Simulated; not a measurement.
## 1 ML Co on Ta(110), 3 substrate layers: which magnetic order is lowest

A self-consistent run ends on one state, which hangs on the start. Several orders of 1 ML Co on Ta(110), 3 substrate layers are therefore started and their energies compared.

Method: LDA; plane-wave spin-polarised DFT, collinear, PAW, relaxation of atoms; PAW set soft_1.

### 1. Set-up

The cell holds 4 atoms: 3 Ta and 1 Co. Cell: a = 2.860 Å, b = 2.860 Å, c = 20.781 Å, α = 90.0°, β = 90.0°, γ = 109.5°. pseudomorphic film on the measured substrate lattice, hard-sphere layer spacings, unrelaxed, 14 A of vacuum. Vacuum lies along c.

### 2. Coarse relaxation

The free atoms are relaxed at fixed cell.

File input.yaml:

```yaml
crystal:
  lattice:
    - [1.65128, -2.335263, 0.0]
    - [1.65128, 2.335263, 0.0]
    - [0.0, 0.0, 20.781436]
  atoms:
    - { symbol: Ta, position: [0.0, 0.0, 0.336839] }
    - { symbol: Ta, position: [0.5, 0.5, 0.449212] }
    - { symbol: Ta, position: [0.0, 0.0, 0.561584] }
    - { symbol: Co, position: [0.5, 0.5, 0.663161], spin: 2.0 }
magnetization:
  spin_polarized: true
kpoints:
  mp_grid: { grid: [8, 8, 1] }
hamiltonian:
  xc: lda
  pseudopotentials: { kind: paw, paw: { folder: soft_1 }, xc_functional: pbe }
scf:
  occupations: { method: fermi_dirac, width: 0.15 }
  lower_state_search: "off"
relax:
  adjacent_minimum: "off"
  f_tol: 0.05
  max_steps: 40
```

On the command line:

```console
$ dft run input.yaml --threads 4 --pin off --max-ram 8192MiB --backend cpu --events-out ev --progress --plain --runs-dir out
```

Numbers of over 12 decimals in the logs are rounded to 6 here.

Output:

```text
band count auto-derived: 36 (N_el = 56.0; filled up to band 28; 35 by the electrons, moments and atoms)
Engine: dft, aarch64-unknown-linux-gnu
Pseudopotentials: kind: paw
Pseudopotential: Ta, paw, valence charge 13, recommended cutoff 420 eV (normal), soft_1/Ta.paw
Pseudopotential: Co, paw, valence charge 17, recommended cutoff 420 eV (normal), soft_1/Co.paw
Functional definition: SPW92
  exchange = slater_x
  correlation = pw_c
Crystal: 4 atoms, lattice volume = 160.274 Å³
Basis set: ecut = 420 eV, 3147 PW (Γ)
Bands: 36, of which v1, the nominal top of the filled ones, is band 28 counted from 1 (27 counted from 0)
Symmetry: 4 space group operations
Space group: Cmm2 (ITA 35), of the structure as read, at distance tolerance 5.4e-5 Å
Magnetic group: BNS 35.165 (UNI 263), of the structure as read, at distance tolerance 5.4e-5 Å
k-points: 21 of 64
Non-local potential: Ta, projectors of the file, l = 0: 3, l = 1: 2, l = 2: 2, l = 3: 1
Non-local potential: Co, projectors of the file, l = 0: 3, l = 1: 2, l = 2: 3, l = 3: 1
PAW form: soft (Blöchl's): semilocal exchange-correlation on the pseudo side does not see the compensation charge
PAW frozen core: Ta, regenerated for the run's functional, and the local potential with it (the file was generated under x = pbe(κ = 0.804, μ = 0.219515), c = pbe(β = 0.066725))
PAW frozen core: Co, regenerated for the run's functional, and the local potential with it (the file was generated under x = pbe(κ = 0.804, μ = 0.219515), c = pbe(β = 0.066725))
PAW one-centre angular grid: Ta, 590 points (default); XC on 64 Gauss nodes
PAW one-centre angular grid: Co, 590 points (default); XC on 64 Gauss nodes
Initial density: superposition of atomic densities (neutral atoms: chi_scale 0, normalization atom)
Starting moments: Σ|m| = 2 μB on 1 of 4 sites
Initial wavefunctions: pseudopotential atomic-orbital guess
Functional: x = slater, c = lda
SCF iter   1: F=—  HF=-34112.292037 eV  |F-HF|=—  |Δ(HF+E_count)|=         —  Δρ=7.79e-2 (↑2.30e-2 ↓7.79e-2)  dr2=5.61e1  dr2_m=1.57e0  M=0.842 μB ∫|m|=1.051 μB  β_m=0.30  ethr=3.10e-3  ⟨swp⟩=7.6  Hψ=6855  notcnv=0
preconditioner: auto → LDOS  [metal: Δε(μ)=0.018 eV  Ē_g=4.735 eV  σ=0.150 eV  W_gap=0.03  n_scr=14 (ndim 8)  ℏωp=14.4 eV  f_vac=0.486  D(μ)=4.33/eV (n_scr^D=14)]
spin=Collinear: LDOS preconditioning applied to the charge; magnetization (m = ρ↑ − ρ↓) channel mixes plain (no charge-response kernel on spin).
SCF iter   2: F=—  HF=-34110.462753 eV  |F-HF|=—  |Δ(HF+E_count)|=    1.83e0  Δρ=5.71e-2 (↑1.55e-2 ↓5.71e-2)  dr2=3.09e1  dr2_m=8.10e-1  M=0.805 μB ∫|m|=1.028 μB  β_m=0.30  ethr=3.10e-3  ⟨swp⟩=2.8  Hψ=2690  notcnv=0
SCF iter   3: F=—  HF=-34109.943281 eV  |F-HF|=—  |Δ(HF+E_count)|=   5.19e-1  Δρ=3.60e-2 (↑1.06e-2 ↓3.60e-2)  dr2=1.47e1  dr2_m=2.96e-1  M=0.845 μB ∫|m|=1.082 μB  β_m=0.30  ethr=3.10e-3  ⟨swp⟩=3.3  Hψ=2895  notcnv=0
SCF iter   4: F=—  HF=-34109.975895 eV  |F-HF|=—  |Δ(HF+E_count)|=   3.26e-2  Δρ=2.75e-2 (↑1.52e-2 ↓2.75e-2)  dr2=1.02e1  dr2_m=6.46e-2  M=0.940 μB ∫|m|=1.157 μB  β_m=0.30  ethr=3.10e-3  ⟨swp⟩=3.0  Hψ=2749  notcnv=0
SCF iter   5: F=—  HF=-34109.763576 eV  |F-HF|=—  |Δ(HF+E_count)|=   2.12e-1  Δρ=2.29e-2 (↑5.14e-3 ↓2.29e-2)  dr2=2.76e0  dr2_m=1.93e-1  M=1.356 μB ∫|m|=1.597 μB  β_m=1.00  ethr=3.10e-3  ⟨swp⟩=3.0  Hψ=2383  notcnv=0
SCF iter   6: F=—  HF=-34109.684840 eV  |F-HF|=—  |Δ(HF+E_count)|=   7.87e-2  Δρ=4.05e-3 (↑2.40e-3 ↓4.05e-3)  dr2=2.50e-2  dr2_m=1.20e-2  M=1.256 μB ∫|m|=1.533 μB  β_m=0.30  ethr=3.10e-3  ⟨swp⟩=1.9  Hψ=1864  notcnv=0
SCF iter   7: F=—  HF=-34109.712322 eV  |F-HF|=—  |Δ(HF+E_count)|=   2.75e-2  Δρ=1.30e-3 (↑1.30e-3 ↓9.54e-4)  dr2=9.34e-3  dr2_m=6.46e-4  M=1.287 μB ∫|m|=1.573 μB  β_m=1.00  ethr=4.47e-5  ⟨swp⟩=2.0  Hψ=1886  notcnv=0
[...]
SCF iter  15: F=—  HF=-34109.741009 eV  |F-HF|=—  |Δ(HF+E_count)|=   5.61e-5  Δρ=2.56e-4 (↑1.06e-4 ↓2.56e-4)  dr2=3.33e-5  dr2_m=4.57e-5  M=1.349 μB ∫|m|=1.684 μB  β_m=0.82  ethr=1.12e-7  ⟨swp⟩=3.7  Hψ=5448  notcnv=0
iter 16 did not close the SCF: its close was put off for the exchange–correlation potential of the local minority spin (scf_convergence_deferred on its scf_iter line)
SCF iter  16: F=-34109.741070 eV  HF=-34109.741076 eV  |F-HF|=5.97e-6  |Δ(HF+E_count)|=   6.77e-5  Δρ=3.13e-5 (↑3.13e-5 ↓2.76e-5)  dr2=8.91e-6  dr2_m=8.42e-8  M=1.349 μB ∫|m|=1.685 μB  β_m=0.71  ethr=5.95e-8  ⟨swp⟩=4.0  Hψ=4451  notcnv=0
iter 17 did not close the SCF: its close was put off for an unfilled level that stood over its bar (scf_convergence_deferred on its scf_iter line)
SCF iter  17: F=-34109.741077 eV  HF=-34109.741078 eV  |F-HF|=1.06e-7  |Δ(HF+E_count)|=   1.24e-6  Δρ=9.43e-6 (↑5.43e-6 ↓9.43e-6)  dr2=3.78e-7  dr2_m=2.52e-8  M=1.349 μB ∫|m|=1.685 μB  β_m=0.75  ethr=1.59e-8  ⟨swp⟩=1.5  Hψ=3866  notcnv=0
iter 18 did not close the SCF: its close was put off for an unfilled level that stood over its bar (scf_convergence_deferred on its scf_iter line)
SCF iter  18: F=-34109.741078 eV  HF=-34109.741078 eV  |F-HF|=1.16e-7  |Δ(HF+E_count)|=   2.48e-7  Δρ=4.16e-6 (↑1.99e-6 ↓4.16e-6)  dr2=1.32e-7  dr2_m=5.59e-9  M=1.349 μB ∫|m|=1.685 μB  β_m=0.87  ethr=6.74e-10  ⟨swp⟩=1.0  Hψ=3502  notcnv=0
SCF iter  19: F=-34109.741078 eV  HF=-34109.741078 eV  |F-HF|=1.71e-8  |Δ(HF+E_count)|=   1.15e-8  Δρ=1.96e-6 (↑6.59e-7 ↓1.96e-6)  dr2=1.91e-8  dr2_m=1.28e-9  M=1.349 μB ∫|m|=1.685 μB  ethr=2.36e-10  ⟨swp⟩=1.0  Hψ=3243  notcnv=0
SCF 1 converged in 19 iterations: F = -34109.741078 eV  dr2 = 1.91e-8
[...]
relax step   1: F+E_penalty+E_count = -34109.74107775 eV  Δ(F+E_penalty+E_count) = +0.000e0 eV  max|allowed force component| = 1.834e0 eV/Å  Δτ_max = 0.0000 Å  (19 SCF iters, dr2 threshold 6.25e-5 eV, accepted)
[...]
relax step   2: F+E_penalty+E_count = -34110.16604651 eV  Δ(F+E_penalty+E_count) = -4.250e-1 eV  max|allowed force component| = 9.638e-1 eV/Å  Δτ_max = 0.1947 Å  (9 SCF iters, dr2 threshold 1.00e-4 eV, accepted)
[...]
relax step   4: F+E_penalty+E_count = -34110.28519654 eV  Δ(F+E_penalty+E_count) = -1.729e-2 eV  max|allowed force component| = 8.333e-2 eV/Å  Δτ_max = 0.0384 Å  (9 SCF iters, dr2 threshold 1.00e-4 eV, accepted)
[...]
relax step   5: F+E_penalty+E_count = -34110.28547126 eV  Δ(F+E_penalty+E_count) = -2.747e-4 eV  max|allowed force component| = 2.100e-2 eV/Å  Δτ_max = 0.0080 Å  (11 SCF iters, accepted)
SCF converged after 11 iterations
Magnetization: 0.6028 μB (28.3014 up, 27.6986 down)
Absolute magnetization: 0.7064 μB (∫|ρ↑−ρ↓|, with the PAW one-centre terms)
Spin contamination: 0.0601 ħ² per cell (⟨S²⟩ above its minimum at these occupations)
Per-site moments (μB) at R_I (Å): [(0.00108953, 1.123279), (0.00527243, 1.123279), (0.00323383, 0.976928), (0.573480, 0.976928)]
Free energy (F): -34110.285471 eV
Harris-Foulkes:  -34110.285471 eV  (|F-HF|=5.29e-8)
Internal energy: -34109.889073 eV  (E = F + TS)
E sigma→0 (E₀):  -34110.087272 eV
Entropy (-TS):   -0.396399 eV (-99.100 meV/atom)
Fermi energy:    4.720266 eV
--- Per-component energies (eV) ---
  E_band       = -1331.359224
  E_kinetic    = 1476.284890
  E_local      = -51090.102449  (includes V_loc(G=0)·N_el)
  E_nonlocal   = 426.042353
  E_hartree    = 24779.965419
  E_xc         = -1045.059205
  E_vxc        = -817.782195  (∫ρ·V_xc dr)
  E_paw        = -25685.541542  (= ΣΔE_a)
  E_vpaw       = -885.712582  (= ΣTr[D̂ρ^β])
  E_aug_tail   = 0.000260  (compensation charges beyond the density's cutoff)
  E_ewald      = 17027.325959
  E_core_change = 1.195243  (= ΣΔE_core)
  E_smearing   = -0.396399  (= −TS)
  E_closure    = -0.000000  (closes the sum)
  Σ components = -34110.285471   (vs F -34110.285471, Δ=0.00e0)
--- Forces (eV/Å), atoms counted from 1 ---
  atom   1  Ta     0.00000000     0.00000000     0.02103565
  atom   2  Ta     0.00000000     0.00000000    -0.00583119
  atom   3  Ta     0.00000000     0.00000000    -0.01936597
  atom   4  Co     0.00000000     0.00000000     0.00430812
  max |Σ_I F_I| component: 1.47e-4 eV/Å
--- Relaxed structure (5 steps of the walk, 5 accepted, 0 SCFs on fresh bases) ---
  F+E_penalty+E_count = -34110.28547126 eV   max|allowed force component| = 2.100e-2 eV/Å
  atoms:
    - { symbol: Ta, position: [0.0, 0.0, 0.348747] }
    - { symbol: Ta, position: [0.500000, 0.500000, 0.452941] }
    - { symbol: Ta, position: [0.0, 0.0, 0.563708] }
    - { symbol: Co, position: [0.500000, 0.500000, 0.645401] }
```

It took 35 s on 4 threads of Arm Neoverse V2, shared host; peak memory 0.52 GiB.

The steps of the relaxation:

```tsv
step	energy less that of the first step (eV)	largest force component (eV/Å)
1	0.0000	1.8337
2	-0.4250	0.9638
3	-0.5268	0.6028
4	-0.5441	0.0833
5	-0.5444	0.0210
```

Forces are held to the 4 operations that the run works with; a distortion that breaks them can't arise in this run.

The atoms that moved most (Å):

```tsv
atom	dx	dy	dz	length
Co4	0.000	0.000	-0.369	0.369
Ta1	0.000	0.000	0.247	0.247
Ta2	0.000	0.000	0.077	0.077
Ta3	0.000	0.000	0.044	0.044
```

Final coordinates:

```cif
data_structure
_symmetry_space_group_name_H-M 'P 1'
_symmetry_Int_Tables_number 1
_cell_length_a 2.8601
_cell_length_b 2.8601
_cell_length_c 20.7814
_cell_angle_alpha 90.000
_cell_angle_beta 90.000
_cell_angle_gamma 109.471
_cell_volume 160.27
loop_
_atom_site_label
_atom_site_type_symbol
_atom_site_fract_x
_atom_site_fract_y
_atom_site_fract_z
_atom_site_occupancy
Ta1 Ta 0.00000 0.00000 0.34875 1
Ta2 Ta 0.50000 0.50000 0.45294 1
Ta3 Ta 0.00000 0.00000 0.56371 1
Co4 Co 0.50000 0.50000 0.64540 1
```

The relaxation ends 136 meV an atom lower, with a largest force component of 0.021 eV/Å.

### 3. Relaxation

Starting from the last geometry, the atoms are relaxed further.

input.yaml, the sections that differ from step 2:

```yaml
crystal:
  lattice:
    - [1.65128, -2.335263, 0.0]
    - [1.65128, 2.335263, 0.0]
    - [0.0, 0.0, 20.781436]
  atoms:
    - { symbol: Ta, position: [0.0, 0.0, 0.34874656] }
    - { symbol: Ta, position: [0.5, 0.5, 0.45294079] }
    - { symbol: Ta, position: [0.0, 0.0, 0.56370789] }
    - { symbol: Co, position: [0.5, 0.5, 0.64540076], spin: 2.0 }
kpoints:
  mp_grid: { grid: [12, 12, 1] }
relax:
  adjacent_minimum: "off"
  f_tol: 0.01
  max_steps: 60
# magnetization, hamiltonian, scf: as in step 2
```

Output:

```text
[...]
Crystal: 4 atoms, lattice volume = 160.274 Å³
Basis set: ecut = 420 eV, 3147 PW (Γ)
Bands: 36, of which v1, the nominal top of the filled ones, is band 28 counted from 1 (27 counted from 0)
Symmetry: 4 space group operations
[...]
k-points: 43 of 144
[...]
Starting moments: Σ|m| = 2 μB on 1 of 4 sites
[...]
SCF iter   1: F=—  HF=-34113.340497 eV  |F-HF|=—  |Δ(HF+E_count)|=         —  Δρ=8.32e-2 (↑2.14e-2 ↓8.32e-2)  dr2=6.47e1  dr2_m=2.31e0  M=0.732 μB ∫|m|=0.911 μB  β_m=0.30  ethr=3.10e-3  ⟨swp⟩=8.0  Hψ=14912  notcnv=0
[...]
SCF iter  21: F=-34110.280807 eV  HF=-34110.280807 eV  |F-HF|=5.68e-10  |Δ(HF+E_count)|=  9.31e-10  Δρ=2.84e-7 (↑2.84e-7 ↓2.83e-7)  dr2=6.64e-10  dr2_m=2.71e-11  M=0.664 μB ∫|m|=0.771 μB  ethr=1.74e-11  ⟨swp⟩=1.0  Hψ=8832  notcnv=0
SCF 1 converged in 21 iterations: F = -34110.280807 eV  dr2 = 6.64e-10
[...]
relax step   1: F+E_penalty+E_count = -34110.28080727 eV  Δ(F+E_penalty+E_count) = +0.000e0 eV  max|allowed force component| = 4.148e-2 eV/Å  Δτ_max = 0.0000 Å  (21 SCF iters, dr2 threshold 2.50e-6 eV, accepted)
[...]
relax step   2: F+E_penalty+E_count = -34110.28062870 eV  Δ(F+E_penalty+E_count) = +1.786e-4 eV  max|allowed force component| = 6.971e-2 eV/Å  Δτ_max = 0.0112 Å  (11 SCF iters, dr2 threshold 1.08e-7 eV, rejected (line search))
[...]
relax step   4: F+E_penalty+E_count = -34110.28063019 eV  Δ(F+E_penalty+E_count) = +1.770e-4 eV  max|allowed force component| = 6.950e-2 eV/Å  Δτ_max = 0.0111 Å  (8 SCF iters, dr2 threshold 1.07e-7 eV, rejected (line search))
[...]
relax step   5: F+E_penalty+E_count = -34110.28095813 eV  Δ(F+E_penalty+E_count) = -1.509e-4 eV  max|allowed force component| = 7.773e-3 eV/Å  Δτ_max = 0.0036 Å  (10 SCF iters, accepted)
SCF converged after 10 iterations
Magnetization: 0.6739 μB (28.3370 up, 27.6630 down)
Absolute magnetization: 0.7836 μB (∫|ρ↑−ρ↓|, with the PAW one-centre terms)
[...]
Per-site moments (μB) at R_I (Å): [(0.000178779, 1.121352), (0.00473436, 1.121352), (0.00341741, 0.977620), (0.641090, 0.977620)]
Free energy (F): -34110.280958 eV
[...]
Internal energy: -34109.884341 eV  (E = F + TS)
E sigma→0 (E₀):  -34110.082650 eV
Entropy (-TS):   -0.396617 eV (-99.154 meV/atom)
Fermi energy:    4.728085 eV
[...]
--- Forces (eV/Å), atoms counted from 1 ---
  atom   1  Ta     0.00000000     0.00000000    -0.00142173
  atom   2  Ta     0.00000000     0.00000000     0.00405711
  atom   3  Ta     0.00000000     0.00000000    -0.00772628
  atom   4  Co     0.00000000     0.00000000     0.00527770
  max |Σ_I F_I| component: 1.87e-4 eV/Å
--- Relaxed structure (5 steps of the walk, 3 accepted, 0 SCFs on fresh bases) ---
  F+E_penalty+E_count = -34110.28095813 eV   max|allowed force component| = 7.773e-3 eV/Å
  atoms:
    - { symbol: Ta, position: [0.0, 0.0, 0.348922] }
    - { symbol: Ta, position: [0.500000, 0.500000, 0.452833] }
    - { symbol: Ta, position: [0.0, 0.0, 0.563618] }
    - { symbol: Co, position: [0.500000, 0.500000, 0.645423] }
```

Run time: 71 s. Hardware: 4 threads; peak memory 0.66 GiB; 4.6 min of CPU time.

Hardly anything moved in the relaxation; the energy changed by under 0.2 meV an atom.

### 4. Run 1 (ferro +)

A self-consistent run from these starting moments shows which magnetic state they lead to.

All moments start parallel, the simplest order.

input.yaml, the sections that differ from step 3:

```yaml
crystal:
  lattice:
    - [1.65128, -2.335263, 0.0]
    - [1.65128, 2.335263, 0.0]
    - [0.0, 0.0, 20.781436]
  atoms:
    - { symbol: Ta, position: [0.0, 0.0, 0.34892156] }
    - { symbol: Ta, position: [0.5, 0.5, 0.45283303] }
    - { symbol: Ta, position: [0.0, 0.0, 0.56361796] }
    - { symbol: Co, position: [0.5, 0.5, 0.64542345], spin: 2.0 }
checkpoint:
  write: ground.run
  compress: false
  write_wavefunctions: false
  write_every: 100000
# magnetization, kpoints, hamiltonian, scf: as in step 3
# relax: removed
```

Output:

```text
[...]
Crystal: 4 atoms, lattice volume = 160.274 Å³
Basis set: ecut = 420 eV, 3147 PW (Γ)
Bands: 36, of which v1, the nominal top of the filled ones, is band 28 counted from 1 (27 counted from 0)
Symmetry: 4 space group operations
[...]
k-points: 43 of 144
[...]
Starting moments: Σ|m| = 2 μB on 1 of 4 sites
[...]
SCF iter   1: F=—  HF=-34113.334916 eV  |F-HF|=—  |Δ(HF+E_count)|=         —  Δρ=8.28e-2 (↑2.14e-2 ↓8.28e-2)  dr2=6.39e1  dr2_m=2.29e0  M=0.735 μB ∫|m|=0.916 μB  β_m=0.30  ethr=3.10e-3  ⟨swp⟩=8.0  Hψ=14913  notcnv=0
[...]
SCF iter  22: F=-34110.280958 eV  HF=-34110.280958 eV  |F-HF|=7.28e-12  |Δ(HF+E_count)|=   2.28e-9  Δρ=1.66e-7 (↑1.66e-7 ↓1.63e-7)  dr2=2.66e-11  dr2_m=3.20e-11  M=0.674 μB ∫|m|=0.783 μB  ethr=3.10e-12  ⟨swp⟩=1.2  Hψ=9216  notcnv=0
SCF 1 converged in 22 iterations: F = -34110.280958 eV  dr2 = 2.66e-11
[...]
SCF converged after 22 iterations
an eigenvalue changed by more than its tolerance at an iteration that met the thresholds in force, so the SCF went on 1 time: the last check found none over its tolerance
Magnetization: 0.6741 μB (28.3370 up, 27.6630 down)
Absolute magnetization: 0.7838 μB (∫|ρ↑−ρ↓|, with the PAW one-centre terms)
[...]
Per-site moments (μB) at R_I (Å): [(0.000178257, 1.121352), (0.0047345, 1.121352), (0.00341856, 0.977620), (0.641224, 0.977620)]
Free energy (F): -34110.280958 eV
[...]
Internal energy: -34109.884348 eV  (E = F + TS)
E sigma→0 (E₀):  -34110.082653 eV
Entropy (-TS):   -0.396610 eV (-99.152 meV/atom)
Fermi energy:    4.728049 eV
[...]
```

The job ended after 25 s (4 threads; peak memory 0.63 GiB; 98 s of CPU time).

Site moment by atom:

```tsv
atom	site moment (μB)
Ta1	0.000
Ta2	0.005
Ta3	0.003
Co4	0.641
```

The run ends ferromagnetic, with moments up to 0.641 μB.

(Continued in part 2 of 2.)

[Logs and program files are shortened in this print: banners, set-up blocks, solver, clock and traceback lines can be left out without a mark of their own.]

[Logs are printed without paths, hosts, clocks, repeated set-up lines and the standing remarks that a program may print on its own settings, such as how far it seeks lower states.]

[Hosts, paths, dates, database ids (printed as entryN), source tags and the programs' standing remarks are cut or masked in the printed files.]

[Where a cell is said to come from a database of computed structures, the database is the Materials Project.]
